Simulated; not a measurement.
# From LDA to G0W0: Si3H4C3 (hydrogen-terminated (110) film, 3 layers)

Aim: the quasiparticle gap of Si3H4C3 (hydrogen-terminated (110) film, 3 layers), starting from LDA.

Program: an electronic-structure code. Level of theory: LDA, then G0W0 on it, plane waves, PAW. Results are calculated unless marked as measured.

## Step 1: Set-up

The cell holds 10 atoms: 3 Si, 3 C and 4 H. Its edges and angles: a = 3.083 Å, b = 4.360 Å, c = 34.200 Å, α = 90.0°, β = 90.0°, γ = 90.0°. It derives from SiC. Vacuum lies along c.

The structure was relaxed with LDA (ions only). The runs that relaxed it are not among those shown. The Coulomb interaction is cut off across the vacuum.

## Step 2: Bands along the symmetry lines

Levels along a band path, at the cheap level, show where the edges lie and whether the meshes to come will hold them.

This step: DFT, LDA, plane waves, PAW; PAW set soft_1.

File input.yaml:

```yaml
crystal:
  lattice:
    - [3.082985566, 0.0, 0.0]
    - [0.0, 4.36, 0.0]
    - [0.0, 0.0, 34.2]
  atoms:
    - { symbol: Si, position: [1.0, 0.0043723488, 0.4558500579] }
    - { symbol: C, position: [1.0, 0.7500028211, 0.5] }
    - { symbol: Si, position: [0.5, 0.5037121265, 0.5] }
    - { symbol: C, position: [0.5, 0.2445739916, 0.4563536953] }
    - { symbol: Si, position: [0.0, 0.0043723488, 0.5441499421] }
    - { symbol: C, position: [0.5, 0.2445739916, 0.5436463047] }
    - { symbol: H, position: [1.0, 0.8080136711, 0.4195746327] }
    - { symbol: H, position: [0.5, 0.3882145997, 0.4296265079] }
    - { symbol: H, position: [1.0, 0.8080136711, 0.5804253673] }
    - { symbol: H, position: [0.5, 0.3882145997, 0.5703734921] }
  periodic: [true, true, false]
kpoints:
  mp_grid: { grid: [6, 4, 1] }
  band_path:
    path: [[0, 0, 0], [0.5, 0, 0], [0.5, 0.5, 0], [0, 0.5, 0], [0, 0, 0]]
    npoints: 10
hamiltonian:
  xc: lda
  pseudopotentials: { kind: paw, paw: { folder: soft_1 }, xc_functional: pbe }
scf:
  occupations: { method: fermi_dirac, width: 0.02 }
  n_extra_bands: 7
output:
  eigenvalues: true
  write_density: true
  write_potential: true
  elf: true
  volumetric_format: npy
```

On the command line:

```sh
dft run input.yaml --threads 3 --pin off --max-ram 92160MiB --backend cuda --events-out ev --progress --plain --runs-dir out --devices 1 --max-vram 13GiB
```

Numbers of over 12 decimals in the logs are rounded to 6 here.

What it wrote:

```text
scf.n_extra_bands = 7 over 14 filled bands (N_el = 28.0): the run solves 21 bands
GPUs: using 1 of 1 available (devices: 1).
Engine: dft, x86_64-unknown-linux-gnu
Pseudopotentials: kind: paw
Pseudopotential: Si, paw, valence charge 4, recommended cutoff 420 eV (normal), soft_1/Si.paw
Pseudopotential: C, paw, valence charge 4, recommended cutoff 420 eV (normal), soft_1/C.paw
Pseudopotential: H, paw, valence charge 1, recommended cutoff 420 eV (normal), soft_1/H.paw
Functional definition: SPW92
  exchange = slater_x
  correlation = pw_c
device memory: the entry about to start is reckoned to put 2.5 GiB on a device that reports 50.9 GiB free (of which the cap on the GPU budget leaves the run 13.0 GiB)
GPU FFT provider: cuFFT
GPU libraries: cuBLAS 13.8.2, cuFFT 12.4.0, cuSOLVER 12.3.4
Crystal: 10 atoms, lattice volume = 459.710 Å³
Basis set: ecut = 420 eV, 8967 PW (Γ)
Bands: 21, of which v1, the nominal top of the filled ones, is band 14 counted from 1 (13 counted from 0)
Symmetry: 4 space group operations
Space group: Pmm2 (ITA 25), of the structure as read, at distance tolerance 7.7e-5 Å
k-points: 12 of 24 (time reversal used)
Non-local potential: Si, projectors of the file, l = 0: 2, l = 1: 2, l = 2: 1
Non-local potential: C, projectors of the file, l = 0: 2, l = 1: 2, l = 2: 1
Non-local potential: H, projectors of the file, l = 0: 2, l = 1: 1
PAW form: soft (Blöchl's): semilocal exchange-correlation on the pseudo side does not see the compensation charge
PAW frozen core: Si, regenerated for the run's functional, and the local potential with it (the file was generated under x = pbe(κ = 0.804, μ = 0.219515), c = pbe(β = 0.066725))
PAW frozen core: C, regenerated for the run's functional, and the local potential with it (the file was generated under x = pbe(κ = 0.804, μ = 0.219515), c = pbe(β = 0.066725))
PAW one-centre angular grid: Si, 110 points (default); XC on 64 Gauss nodes
PAW one-centre angular grid: C, 110 points (default); XC on 64 Gauss nodes
PAW one-centre angular grid: H, 110 points (default); XC on 64 Gauss nodes
Initial density: superposition of atomic densities (neutral atoms: chi_scale 0, normalization atom)
Initial wavefunctions: pseudopotential atomic-orbital guess
GPU buffer pool allocated for 172800 grid points (all kernels)
GPU transforms: local potential and band sums: pruned to the plane-wave sphere, on 24×30×240
Functional: x = slater, c = lda
SCF iter   1: F=—  HF=-2626.266568 eV  |F-HF|=—  |Δ(HF+E_count)|=         —  Δρ=6.21e-2  dr2=2.27e1  ethr=3.10e-3  ⟨swp⟩=14.6  Hψ=2646  notcnv=0
preconditioner: auto → Resta (q_TF=auto, 1.711 Å⁻¹)  ε∞=1.5  [insulator: Δε(μ)=4.659 eV  Ē_g=12.821 eV  σ=0.020 eV  W_gap=1.00  n_scr=40 (ndim 8)  ℏωp=9.2 eV  f_vac=0.743  D(μ)=0.00/eV (n_scr^D=0)  ε∞_Penn≈1.5  vacuum switching on, ρ_ref=1.2e-2 e/Å³]
SCF iter   2: F=—  HF=-2619.323388 eV  |F-HF|=—  |Δ(HF+E_count)|=    6.94e0  Δρ=2.24e-2  dr2=1.59e0  ethr=3.10e-3  ⟨swp⟩=6.4  Hψ=996  notcnv=0  defer=24
SCF iter   3: F=—  HF=-2618.893334 eV  |F-HF|=—  |Δ(HF+E_count)|=   4.30e-1  Δρ=8.85e-3  dr2=2.75e-1  ethr=3.10e-3  ⟨swp⟩=3.8  Hψ=628  notcnv=0  defer=24
SCF iter   4: F=—  HF=-2618.831724 eV  |F-HF|=—  |Δ(HF+E_count)|=   6.16e-2  Δρ=3.41e-3  dr2=8.48e-2  ethr=9.81e-4  ⟨swp⟩=5.5  Hψ=924  notcnv=0  defer=24
SCF iter   5: F=—  HF=-2618.809852 eV  |F-HF|=—  |Δ(HF+E_count)|=   2.19e-2  Δρ=5.96e-4  dr2=2.90e-3  ethr=3.03e-4  ⟨swp⟩=3.5  Hψ=476  notcnv=0  defer=24
SCF iter   6: F=—  HF=-2618.809607 eV  |F-HF|=—  |Δ(HF+E_count)|=   2.46e-4  Δρ=2.24e-4  dr2=2.24e-4  ethr=1.03e-5  ⟨swp⟩=3.9  Hψ=727  notcnv=0  defer=24
SCF iter   7: F=—  HF=-2618.809575 eV  |F-HF|=—  |Δ(HF+E_count)|=   3.16e-5  Δρ=5.65e-5  dr2=3.12e-5  ethr=8.01e-7  ⟨swp⟩=2.9  Hψ=502  notcnv=0  defer=24
SCF iter   8: F=—  HF=-2618.809571 eV  |F-HF|=—  |Δ(HF+E_count)|=   3.86e-6  Δρ=1.42e-5  dr2=1.31e-6  ethr=1.12e-7  ⟨swp⟩=2.8  Hψ=442  notcnv=0  defer=24
SCF iter   9: F=—  HF=-2618.809571 eV  |F-HF|=—  |Δ(HF+E_count)|=   2.56e-7  Δρ=5.22e-6  dr2=3.00e-7  ethr=4.68e-9  ⟨swp⟩=2.3  Hψ=436  notcnv=0  defer=24
SCF iter  10: F=-2618.809571 eV  HF=-2618.809571 eV  |F-HF|=6.34e-10  |Δ(HF+E_count)|=   6.48e-8  Δρ=5.40e-7  dr2=1.50e-9  ethr=3.57e-10  ⟨swp⟩=20.6  Hψ=2140  notcnv=0
SCF 1 converged in 10 iterations: F = -2618.809571 eV  dr2 = 1.50e-9
  greatest PAW one-centre occupation: 0.644 electrons in one spin orbital (limit 2), on the C atom at site 5 (counted from 0), in its partial waves of l = 0
device memory: the entry about to start is reckoned to put 3.2 GiB on a device that reports 52.8 GiB free (of which the cap on the GPU budget leaves the run 13.0 GiB)
NSCF: frozen V_eff on 41 k-points
WARN: The output density's exchange-correlation potential varies sharply where the density is thin. Do not read a vacuum level from v_tot or v_xc, or from such a field of the output density. On a cell that repeats whose density bears no net charge and no dipole along the vacuum's axis use v_es (v_loc + v_h of the components); under efield.dipole_correction with no amplitude use v_es + v_field, which holds any externa [...]
SCF converged after 10 iterations
Free energy (F): -2618.809571 eV
Harris-Foulkes:  -2618.809571 eV  (|F-HF|=6.34e-10)
Internal energy: -2618.809571 eV  (E = F + TS)
E sigma→0 (E₀):  -2618.809571 eV
Fermi energy:    -4.156046 eV
--- Per-component energies (eV) ---
  E_band       = -307.272674
  E_kinetic    = 452.036354
  E_local      = -36026.514517  (includes V_loc(G=0)·N_el)
  E_nonlocal   = 145.309757
  E_hartree    = 17763.252291
  E_xc         = -347.668288
  E_vxc        = -369.169799  (∫ρ·V_xc dr)
  E_paw        = -1735.415930  (= ΣΔE_a)
  E_vpaw       = -35.434359  (= ΣTr[D̂ρ^β])
  E_aug_tail   = -0.003816  (compensation charges beyond the density's cutoff)
  E_ewald      = 17129.753088
  E_core_change = 0.441490  (= ΣΔE_core)
  E_smearing   = -0.000000  (= −TS)
  E_closure    = 0.000000  (closes the sum)
  Σ components = -2618.809571   (vs F -2618.809571, Δ=0.00e0)
--- Band table (eV; the first three rows and the last of 12) ---
  k-point 0: bands = [... 10 lower, -6.4824, -6.4659, -6.1934, -5.4700, -2.6522, -1.1631 (-1.1631°), -0.7877 (-0.7878°), -0.0015 (-0.0039°?), ... 3 higher]
  k-point 1: bands = [... 10 lower, -6.6155, -6.4190, -6.1630, -5.9294, -2.0854, -0.7885 (-0.7885°), -0.4455 (-0.4455°), 0.1506 (0.1505°), ... 3 higher]
  k-point 2: bands = [... 10 lower, -6.9243, -6.7940, -6.3707, -6.2499, -0.9511, -0.4151, -0.2890, 0.1839 (0.1839°), ... 3 higher]
  k-point 11: bands = [... 10 lower, -7.8848, -7.5180, -7.2597, -7.0504, -0.5171, 0.0970, 0.3635, 0.3907, ... 3 higher]
  ° read free of the cell's end (the report's vacuum.weakly_bound_levels)
  °? not known for the slab's own: over its row's bound_up_to_ev there, or no deeper under its free states than its continued_xc_part_ev in size
```

Elapsed: 15 s, on 1 × NVIDIA H100 80GB HBM3 (shared by 6 runs) with 3 threads of AMD EPYC 7R13 (Zen 3), shared host; peak memory 0.99 GiB.

Numbers from this step:

- filled bands: 14
- gap: 2.628 eV
- valence top at: Γ
- conduction bottom at: X
- least direct gap: 2.818 eV
- cell height: 34.2 Å
- thickness between outer atoms: 5.501 Å
- ionisation potential (top face): 5.470 eV
- electron affinity (top face): 2.842 eV

The gap is indirect, with the least direct gap 0.19 eV higher.

The electronic bands at the labelled points (eV, zero at the top of the highest nominally filled band):

```tsv
point	band 11	band 12	band 13	band 14	band 15	band 16	band 17	band 18
Γ	-1.01	-1.00	-0.72	0.00	2.82	4.31	4.68	5.47
halfway	-2.80	-2.10	-1.53	-0.88	4.01	4.56	4.75	5.51
X	-3.05	-2.72	-2.23	-1.83	2.63	3.77	5.08	5.38
halfway	-2.43	-2.38	-2.07	-1.69	3.89	4.00	4.62	6.48
S	-2.41	-2.05	-1.79	-1.58	4.95	5.57	5.83	5.86
halfway	-2.06	-1.65	-1.35	-1.17	5.14	5.84	5.88	6.17
Y	-1.45	-1.32	-0.90	-0.78	4.52	5.05	5.18	5.65
halfway	-1.15	-0.95	-0.69	-0.46	3.38	4.68	5.02	5.62
Γ	-1.01	-1.00	-0.72	0.00	2.82	4.31	4.68	5.47
```

Electrostatic potential energy in the cb plane at fractional x = 0.000, with atoms of Si and C and H within 0.2 Å of it. With pseudopotentials it is smooth inside the atoms' cores, unlike the true potential.

Ten even steps from '0' (-40 eV) to '9' (0 eV), each cell a mean:
```
99999999999999999987502116776112057899999999
99999999999999999941542254004522541599999999
99999999999999999952688871002788862699999999
99999999999999999999999984005899999999999999
99999999999999999999999998778999999999999999
99999999999999999999999999999999999999999999
99999999999999999999999999999999999999999999
99999999999999999999998899999988999999999999
99999999999999999999865578998755789999999999
99999999999999999998610037887200168999999999
99999999999999999998406316886046058999999999
```
Columns run along c (16.0 Å, from fractional 0.22 to 0.69 of the cell; values clipped at the 3rd and 97th percentile), rows up along b (4.4 Å). Atoms in or near the plane, at fractional coordinates: Si at (0.46, 0.00), C at (0.50, 0.75), Si at (0.54, 0.00), H at (0.42, 0.81), H at (0.58, 0.81).

ELF in the cb plane at fractional x = 0.000, with atoms of Si and C and H within 0.2 Å of it. It is the smooth field of the valence electrons, not physical close to the nuclei.

Ten even steps from '0' (0.00 × 1e-1) to '9' (10.00 × 1e-1), each cell a mean:
```
00013799999833788787437999997410000000000000
00026999999955885588649999999620000000000000
00015899999845761167548999998610000000000000
00002589999512565465214899986200000000000000
00000123432000257753000234321000000000000000
00000000000000024421000000000000000000000000
00000000000000001100000000000000000000000000
00000000000122100001221000000000000000000000
00000000001333310012333200000000000000000000
00000001222222221122222222100000000000000000
00001257776332365563233677753100000000000000
```
Columns run along c (16.0 Å, from fractional 0.32 to 0.79 of the cell), rows up along b (4.4 Å). Atoms in or near the plane, at fractional coordinates: Si at (0.46, 0.00), C at (0.50, 0.75), Si at (0.54, 0.00), H at (0.42, 0.81), H at (0.58, 0.81).

(Part 1 of 2 ends here.)

[Paths, hosts, dates, memory and timing lines, banners, echoed tables and standing remarks are left out of the program output.]

[Logs are printed without paths, hosts, clocks, repeated set-up lines and the standing remarks that a program may print on its own settings, such as how far it seeks lower states.]

[Runs of the session that timed out or met a known fault of the program may be left out.]

[Cells called generated may have been cut or substituted from an entry of the Crystallography Open Database or the Materials Project.]

[Hosts, paths, dates, database ids (printed as entryN), source tags and the programs' standing remarks are cut or masked in the printed files.]
